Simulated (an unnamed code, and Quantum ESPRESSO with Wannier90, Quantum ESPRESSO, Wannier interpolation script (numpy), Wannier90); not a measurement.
# Do two codes agree on the Hall response of free-standing triangular Ru monolayer, spacing 3.288 A?

The same cell of free-standing triangular Ru monolayer, spacing 3.288 A goes through two programs. Which numbers are robust?

Method: PBE, plane waves, spinors with spin–orbit coupling; Wannier interpolation, in the unnamed code, and Quantum ESPRESSO with Wannier90.

## 1. The structure

The cell holds 1 atom: 1 Ru. Cell: a = 3.288 Å, b = 3.288 Å, c = 14.000 Å, α = 90.0°, β = 90.0°, γ = 120.0°. model lattice. Vacuum lies along c.

Coordinates:

```cif
data_structure
_symmetry_space_group_name_H-M 'P 1'
_symmetry_Int_Tables_number 1
_cell_length_a 3.2880
_cell_length_b 3.2880
_cell_length_c 14.0000
_cell_angle_alpha 90.000
_cell_angle_beta 90.000
_cell_angle_gamma 120.000
_cell_volume 131.08
loop_
_atom_site_label
_atom_site_type_symbol
_atom_site_fract_x
_atom_site_fract_y
_atom_site_fract_z
_atom_site_occupancy
Ru1 Ru 0.00000 0.00000 0.50000 1
```

 

## 2. The state with spin–orbit coupling, the unnamed code

Anomalous and spin Hall currents need spin–orbit coupling here, so the states are spinors from the start. The run fixes the density and the energy scale for the windows of the Wannier step. With the coupling on, the direction of the moments lowers the symmetry and decides which components may be finite. A path through the zone is solved too, as a test for the model.

Starting order: parallel moments, majority spin along (0.00, 0.00, 1.00).

input.yaml reads:

```yaml
crystal:
  lattice:
    - [3.288, 0.0, 0.0]
    - [-1.644, 2.847492, 0.0]
    - [0.0, 0.0, 14.0]
  atoms:
    - { symbol: Ru, position: [0.0, 0.0, 0.5], spin: 1.5, spin_axis: [0.0, 0.0, 1.0] }
kpoints:
  mp_grid: { grid: [9, 9, 1] }
  band_path:
    path:
      - [0.0, 0.0, 0.0]
      - [0.4999999689, 4.15e-08, 0.0]
      - [0.3333333126, 0.3333333955, 0.0]
      - [0.0, 0.0, 0.0]
    npoints: 15
scf:
  occupations: { method: fermi_dirac, width: 0.05 }
  n_extra_bands: 12
  max_iter: 120
hamiltonian:
  xc: pbe
  pseudopotentials: { kind: nc_fr }
magnetization:
  noncollinear: true
  spin_orbit: true
basis:
  ecutwfc: 910.0
output:
  write_bands: true
  eigenvalues: true
checkpoint:
  write: ck
```

The run is started by

```sh
$ dft run input.yaml --threads 2 --pin off --max-ram 6144MiB --backend cpu --events-out ev --progress --plain --runs-dir out
```

Numbers of over 12 decimals in the logs are rounded to 6 here.

Output:

```text
Warning: basis.ecutwfc = 910 eV is below the records' recommended 1142.878222 eV, and the density's cutoff is lower with it unless basis.ecutrho_ratio is high enough to keep the records' density cutoff: compare with a run at a higher cutoff
scf.n_extra_bands = 12 over 16 filled bands (N_el = 16.0): the run solves 28 bands
Engine: dft, aarch64-unknown-linux-gnu
Pseudopotentials: kind: nc_fr
[...]
k-point 0: bands = [... 12 lower, -3.0814, -2.8000, -2.6387, -1.6977, -1.4689, -1.4560, -0.7749, -0.6222, ... 8 higher]
  k-point 1: bands = [... 12 lower, -3.0106, -2.9692, -2.7197, -1.7347, -1.3940, -1.3728, -1.0932, -0.7195, ... 8 higher]
  k-point 2: bands = [... 12 lower, -3.1673, -2.8008, -2.6650, -1.8522, -1.6121, -1.1868, -0.9780, -0.8108, ... 8 higher]
  k-point 11: bands = [... 12 lower, -3.1344, -1.9221, -1.8097, -1.7681, -1.6854, -0.7500, 2.7637, 3.5228, ... 8 higher]
[key lines of the parts left out:]
SCF converged after 13 iterations
Magnetization: |M| = 2.8875 μB,  M = (+0.0000, -0.0000, +2.8875) μB
Free energy (F): -2746.251397 eV
Fermi energy:    -1.442367 eV
```

The job ended after 39 s (2 threads of Arm Neoverse V2, shared host; peak memory 0.88 GiB; 77 s of CPU time).

Read from the output:

| Property | Result |
| --- | --- |
| Fermi energy | -1.442 eV |
| magnetization | 2.887 μB |

The run ends ferromagnetic, in the typed pattern.

The cutoff lies under the one recommended for these potentials, to save time; total energies need not be converged at it.

## 3. Overlaps and projections

Hall sums need up to millions of k-points, far too many to solve directly. Wannier functions carry the Hamiltonian from a coarse mesh to any point. States in the frozen window are kept exactly on the mesh, and the wide outer window gives the s and p orbitals states to project on.

Trial orbitals: Ru 5s, Ru 5p and Ru 4d (18 spinor functions). The windows are counted from the Fermi energy of the run before: outer to 38.0 eV above it, frozen to 3.0 eV.

input.yaml, the sections that differ from step 2:

```yaml
kpoints:
  mp_grid: { grid: [9, 9, 1] }
checkpoint:
  read: ck
  post_process_only: true
output:
  wannier:
    kmesh: [5, 5, 1]
    projections:
      - { species: Ru, l: s, shell: 5 }
      - { species: Ru, l: p, shell: 5 }
      - { species: Ru, l: d, shell: 4 }
    seedname: w
    disentanglement:
      window: [-5.33, 36.56]
      frozen_window: [-5.33, 1.56]
      conv_tol: 1.0e-07
      mix: 1.0
    minimise: true
    conv_tol: 1.0e-05
    max_iter: 1500
    write_tb: true
    ahc: { kmesh: [15, 15, 1], sigma_tolerance_s_per_cm: 50.0 }
# crystal, scf, hamiltonian, magnetization, basis: as in step 2
```

Output:

```text
[...]
Ru: the file doesn't list 5p, so it is added from the neutral free atom
[...]
Crystal: 1 atoms, lattice volume = 131.076 Å³
Basis set: ecut = 910 eV, 8127 PW (Γ)
Bands: 28, of which v1, the nominal top of the filled ones, is band 16 counted from 1 (15 counted from 0)
Symmetry: 12 space group operations + 12 with time reversal
[...]
k-points: 12 of 81 (time reversal used)
[...]
WARN: <dir> 12 periodic images of 12 elements of H(R) lie 4.88e-4 to 1.95e-3 Å beyond their element's nearest image, near the 9.77e-4 Å window within which an element is shared among its images; whether they share it moves the interpolated H(k) by 2.6e-3 eV (Frobenius norm, root mean square over the Brillouin zone); at the model's own mesh points H(k) does not change
[key lines of the parts left out:]
Magnetization: |M| = 2.8875 μB,  M = (-0.0000, +0.0000, +2.8875) μB
Free energy (F): -2746.251397 eV
Fermi energy:    -1.442367 eV
```

Wall time 4 min (2 threads); peak memory 2.1 GiB.

Read from the output:

* gauge-invariant spread: 18.20 Å²
* total spread: 23.31 Å²
* line searches of the spread: 61
* subspace iterations: 55
* mean miss of frozen states between mesh points: 0.03739 eV

## 4. Berry-phase sums

Now the model is summed over the zone. Several meshes show the convergence; the finer ones use the symmetry of the state to skip equivalent points.

A script picks the subspace from the projections, lowers the spread by a short descent, and takes spin and orbital operators from the orthonormalised projections. Pairs of states closer than 0.02 eV are damped in the spin and orbital sums (the key broadening serves the optics alone). Meshes are rounded to multiples of the Wannier mesh, and the results are averaged over the point group, which imposes its zeros and equalities. The tops of the windows are set anew from the energies on the Wannier mesh. The cell holds 14.0 Å along the normal, vacuum included. Logs give S/cm of that cell; tables and results give the sheet's conductance, and components with a current or field along the normal have no meaning. The axis is that of the majority spin, which the programs print as a positive magnetization.

berry.in reads:

```
seed = w
model = projections
fermi_energy = -1.44237
temperature = 200
threads = 2
electrons = 8
moments = -0.000 -0.000 2.204
meshes = 55 55 1  125 125 1  185 185 1
reduce_mesh = true
outer_window = -5.33 36.55
frozen_window = -5.33 1.56
subspace_iterations = 15
spread_steps = 150
start = atomic
broadening = 0.1
plane = -0.5 -0.5 -0.0  1 0 0  0 1 0
plane_points = 61
node_window = 0.2
node_mesh = 14
tight_binding_limit = true
bands_file = bands.tsv
path = 0 0 0  0.49999997 4.15e-08 0  0.33333331 0.3333334 0  0 0 0
check_window = 1.5
```

The run is started by

```sh
$ python berry.py berry.in
```

Output:

```text
Wannier interpolation of Berry-phase quantities

 bands 158, functions 18, k-points 25 (5 5 1), neighbours 8
 states in the outer window: 135 to 149; frozen: 10 to 14
 subspace: Omega_I = 16.9006 A^2 after 15 iterations; least singular value of the projections 1.19e-01; spread descent 150 steps; share on the trial orbitals 0.9420
 total spread 22.1876 A^2
   n      centre (A)                     spread (A^2)
   1    0.0993    0.0571    6.0457     1.7736
   2   -0.0372    0.0770    7.9363     1.4374
   3    0.0983    0.0555    7.9564     1.7754
   4   -0.0392    0.0681    6.0571     1.4401
   5   -0.7156    0.1029    6.9969     1.2509
   6    0.7536    0.0438    7.0026     1.2870
[...]
sums are averaged over 24 operations of the point group (12 with time reversal)
 Fermi level of the model for 8 electrons at 200 K: -1.4572 eV (-15 meV from the typed one)

 bands on the path within 1.5 eV of the Fermi level: miss against the run's own, r.m.s. 24.5 meV, largest 245 meV (612 levels)
 model ready after 5 s

 anomalous Hall conductivity at the Fermi level (S/cm)
   mesh            T = 0: yz          zx          xy    |  T: yz          zx          xy       seconds   points summed
   55   55    1          0.0         0.0      -288.7  |         0.0         0.0      -289.2       0.7      3025
  125  125    1          0.0         0.0      -278.2  |         0.0         0.0      -287.7       0.4      1625
  185  185    1          0.0         0.0      -275.0  |         0.0         0.0      -291.3       0.8      3325
 mesh 55 55 1: spin Hall z:xy x:yz y:zx     -82.9      -0.3       7.6; orbital     408.4    -172.8     -36.1; Nernst   0.000   0.000  -0.402
 mesh 125 125 1: spin Hall z:xy x:yz y:zx     -83.1      -0.3       7.7; orbital     408.5    -173.3     -37.0; Nernst   0.000   0.000  -0.387
 mesh 185 185 1: spin Hall z:xy x:yz y:zx     -83.3      -0.3       7.7; orbital     408.5    -173.1     -36.6; Nernst   0.000   0.000  -0.409
 without the off-diagonal position elements, mesh 125 125 1, at T:         0.0         0.0      -286.3
 largest part removed by the averaging on the shifted mesh 55 55 1 (noise of model and mesh): ahc 0, shc 3, ohc 27

 at the Fermi level, T = 200 K: states below 8.001, density of states 2.171 /eV a cell
 anomalous Nernst conductivity yz zx xy (A/(m K)):     0.000     0.000    -0.409
 plasma energies xx yy zz (eV):    3.454    3.454    0.000
 spin moment of the model (muB):    0.000    0.000    2.843
 orbital moment about the atoms (muB):   0.0000   0.0000   0.4292
 spin Hall conductivity ((hbar/e) S/cm); rows current, columns field
   x         0.0        0.0        0.0
             0.0        0.0       -0.3
             0.0       -7.7        0.0
   y         0.0        0.0        0.3
             0.0        0.0        0.0
             7.7        0.0        0.0
   z         0.0      -83.3        0.0
            83.3        0.0        0.0
             0.0        0.0        0.0
 orbital (atom-centred) Hall conductivity ((hbar/e) S/cm); rows current, columns field
   x         0.0        0.0        0.0
             0.0        0.0     -173.1
             0.0       36.6        0.0
   y         0.0        0.0      173.1
             0.0        0.0        0.0
           -36.6        0.0        0.0
   z         0.0      408.5        0.0
          -408.5        0.0        0.0
             0.0        0.0        0.0
[...]
curvature map on 61 x 61 points: largest |Omega| x y z (A^2)        0.2        0.1       58.2

 touching points of neighbouring bands within 0.2 eV: 7 found (0 s; the search isn't exhaustive)
    k (fractional)              lower band  E-EF (eV)  Chern number
   0.4262   0.3418   0.0000        8       0.033 line or unresolved
   0.4075   0.2487   0.0000        8      -0.023 line or unresolved
  -0.4162  -0.3426   0.0000        8       0.002 line or unresolved
   0.3769  -0.2880   0.0000        8      -0.074 line or unresolved
   0.2600   0.3870   0.0000        8      -0.065 line or unresolved
   0.1605  -0.0713   0.0000       10       0.172 line or unresolved
   0.3111   0.0806   0.0000        8       0.125 line or unresolved

 done after 8 s
```

The job ended after 8.4 s (2 threads; peak memory 0.41 GiB).

The model follows the run's bands within 1.5 eV of the Fermi energy to 25 meV r.m.s. and 245 meV at worst, inside the 50 and 400 meV that were set as limits.

On the meshes from coarse to fine the Hall conductance at 200 K reads -1.045, -1.040 and -1.053 e²/h. The last step changes it by about 1 %, so at the Fermi energy the sum has settled for this model.

On the meshes from coarse to fine the spin Hall component z:xy at 200 K reads -0.300, -0.300 and -0.301 (hbar/e) e²/h. The last step changes it by under 1 %, so at the Fermi energy the sum has settled for this model.

T = 200 K, mesh [185, 185, 1]. Table of anomalous Hall conductivity, xy by shift of the Fermi energy, zero at the neutral filling:

shift of the Fermi energy (eV), anomalous Hall conductivity, xy (e²/h) and a bar from the least value:
```
    -1.50      -1.27 #############
    -1.40      -1.53 ###########
    -1.35      -1.16 #############
    -1.25      -0.69 ###############
    -1.20      -0.56 ################
    -1.10      -0.76 ###############
    -1.00      -1.21 #############
    -0.95      -1.54 ###########
    -0.85      -2.56 #######
    -0.75      -3.95 
    -0.70      -3.35 ###
    -0.60      -1.45 ############
    -0.55      -0.39 #################
    -0.45      -0.67 ################
    -0.35      -1.25 #############
    -0.30      -1.29 #############
    -0.20      -1.64 ###########
    -0.10      -1.29 #############
    -0.05      -1.19 #############
     0.00      -1.05 ##############
     0.05      -0.88 ###############
     0.10      -0.67 ################
     0.20      -0.45 #################
     0.30      -0.45 #################
     0.35      -0.88 ###############
     0.45      -0.33 #################
     0.55       0.54 #####################
     0.60       0.93 #######################
     0.70       2.38 ##############################
     0.75       1.22 #########################
     0.85       0.24 ####################
     0.95       0.26 ####################
     1.00       0.32 ####################
     1.10       0.52 #####################
     1.20       0.91 #######################
     1.25       1.24 #########################
     1.35       1.71 ###########################
     1.40       1.45 ##########################
     1.50       0.84 #######################
```

T = 200 K, mesh [185, 185, 1]. Table of spin Hall conductivity, z:xy by shift of the Fermi energy, zero at the neutral filling:

shift of the Fermi energy (eV), spin Hall conductivity, z:xy ((hbar/e) e²/h) and a bar from the least value:
```
    -1.50      -0.12 #######
    -1.40       0.07 ###########
    -1.30       0.25 ###############
    -1.20       0.10 ###########
    -1.10       0.14 ############
    -1.00       0.22 ##############
    -0.90       0.27 ###############
    -0.80      -0.16 ######
    -0.65      -0.03 #########
    -0.55      -0.13 #######
    -0.45       0.13 ############
    -0.35      -0.01 #########
    -0.25      -0.42 
    -0.15      -0.43 
    -0.05      -0.35 ##
     0.00      -0.30 ###
     0.05      -0.21 #####
     0.15      -0.07 ########
     0.25       0.04 ##########
     0.35       0.09 ###########
     0.45       0.17 #############
     0.55       0.35 #################
     0.65       0.96 ##############################
     0.80       0.32 ################
     0.90       0.18 #############
     1.00       0.23 ##############
     1.10       0.32 ################
     1.20       0.51 ####################
     1.30       0.84 ###########################
     1.40       0.77 ##########################
     1.50       0.47 ###################
```

## 5. The state with spin–orbit coupling, Quantum ESPRESSO

The second program starts from the same cell and the same pattern of moments (typed as fractions of the valence charge, somewhat larger).

Starting order: parallel moments, majority spin along (0.00, 0.00, 1.00).

scf.in reads:

```
&control
  calculation = 'scf', prefix = 'w', outdir = './tmp', pseudo_dir = './pseudo'
/
&system
  ibrav = 0, nat = 1, ntyp = 1
  ecutwfc = 85
  occupations = 'smearing', smearing = 'mp', degauss = 0.009996
  nbnd = 29
  noncolin = .true., lspinorb = .true.
  starting_magnetization(1) = 0.141, angle1(1) = 0.0000, angle2(1) = 0.0000
/
&electrons
  conv_thr = 1e-09, mixing_beta = 0.4, mixing_mode = 'plain', electron_maxstep = 100
/
CELL_PARAMETERS angstrom
 3.28800000 0.00000000 0.00000000
 -1.64400000 2.84749200 0.00000000
 0.00000000 0.00000000 14.00000000
ATOMIC_SPECIES
 Ru 1.0 Ru.upf
ATOMIC_POSITIONS crystal
 Ru 0.00000000 0.00000000 0.50000000
K_POINTS automatic
 7 7 1 0 0 0
```

The run is started by

```sh
$ OMP_NUM_THREADS=1 mpirun -n 2 pw.x -nk 2 -in scf.in > scf.out
```

Output:

```text
[excerpt: banner, timings and solver notes left out]
Program PWSCF v.7.5 starts
     bravais-lattice index     =            0
     lattice parameter (alat)  =       6.2134  a.u.
     unit-cell volume          =     884.5430 (a.u.)^3
     number of atoms/cell      =            1
     number of atomic types    =            1
     number of electrons       =        16.00
     number of Kohn-Sham states=           29
[...]
Called by *egterg:
     Called by h_psi:
     General routines
     Parallel routines
=------------------------------------------------------------------------------=
   JOB DONE.
=------------------------------------------------------------------------------=
=------------------------------------------------------------------------------=
   JOB DONE.
=------------------------------------------------------------------------------=
[key lines of the parts left out:]
total magnetization       =    -0.00     0.00     2.75 Bohr mag/cell
!    total energy              =    -201.84868862 Ry
the Fermi energy is    -1.4744 ev
convergence has been achieved in  23 iterations
```

Numbers from this step:

```
Fermi energy           : -1.474 eV
magnetization          : 0, 0, 2.75 μB
absolute magnetization : 2.81 μB
```

The run ends ferromagnetic, in the typed pattern.

## 6. Non-self-consistent run

This interface needs every point of a uniform mesh, without symmetry, and many empty states for the outer window.

nscf.in reads:

```
&control
  calculation = 'nscf', prefix = 'w', outdir = './tmp', pseudo_dir = './pseudo', verbosity = 'low'
/
&system
  ibrav = 0, nat = 1, ntyp = 1
  ecutwfc = 85
  occupations = 'smearing', smearing = 'mp', degauss = 0.009996
  nbnd = 89
  noncolin = .true., lspinorb = .true.
  starting_magnetization(1) = 0.141, angle1(1) = 0.0000, angle2(1) = 0.0000
  nosym = .true., noinv = .true.
/
&electrons
  conv_thr = 1e-09, mixing_beta = 0.4, mixing_mode = 'plain', electron_maxstep = 100, diago_full_acc = .true.
/
CELL_PARAMETERS angstrom
 3.28800000 0.00000000 0.00000000
 -1.64400000 2.84749200 0.00000000
 0.00000000 0.00000000 14.00000000
ATOMIC_SPECIES
 Ru 1.0 Ru.upf
ATOMIC_POSITIONS crystal
 Ru 0.00000000 0.00000000 0.50000000
K_POINTS crystal
25
 0.0000000000 0.0000000000 0.0000000000 0.04000000
 0.0000000000 0.2000000000 0.0000000000 0.04000000
 0.0000000000 0.4000000000 0.0000000000 0.04000000
 ... (the rest of the uniform mesh)
```

The run is started by

```sh
$ OMP_NUM_THREADS=1 mpirun -n 2 pw.x -nk 2 -in nscf.in > nscf.out
```

Output:

```text
[excerpt: banner, timings and solver notes left out]
[banner, memory and clock lines left out]
     bravais-lattice index     =            0
     lattice parameter (alat)  =       6.2134  a.u.
     unit-cell volume          =     884.5430 (a.u.)^3
     number of atoms/cell      =            1
     number of atomic types    =            1
     number of electrons       =        16.00
     number of Kohn-Sham states=           89
     kinetic-energy cutoff     =      85.0000  Ry
     charge density cutoff     =     340.0000  Ry
[...]
16.9838  17.0020  17.0864  17.1998  17.2394  17.3523  17.6311  17.6716
    17.7392  18.2058  19.6122  19.7118  20.2324  20.2737  20.8919  21.2821
    21.3393  21.5518  21.8879  22.0307  22.1278  22.2046  22.6866  22.8089
    22.8214  22.8647  23.0898  23.0973  23.1227  23.2452  23.6470  23.8170
    24.2633
     the Fermi energy is    -1.2704 ev
     (compare with:    -1.4744 eV, computed in scf)
     XML data file, pseudopotentials, collected wavefunctions
```

[end of part 1 of 2]

[Logs and program files are shortened in this print: banners, set-up blocks, solver, clock and traceback lines can be left out without a mark of their own.]

[Logs are printed without paths, hosts, clocks, repeated set-up lines and the standing remarks that a program may print on its own settings, such as how far it seeks lower states.]

[Hosts, paths, dates, database ids (printed as entryN), source tags and the programs' standing remarks are cut or masked in the printed files.]

[Where a cell is said to come from a database of computed structures, the database is the Materials Project.]

[Lattice constants of own cells that a recipe calls measured were typed without a cited source.]
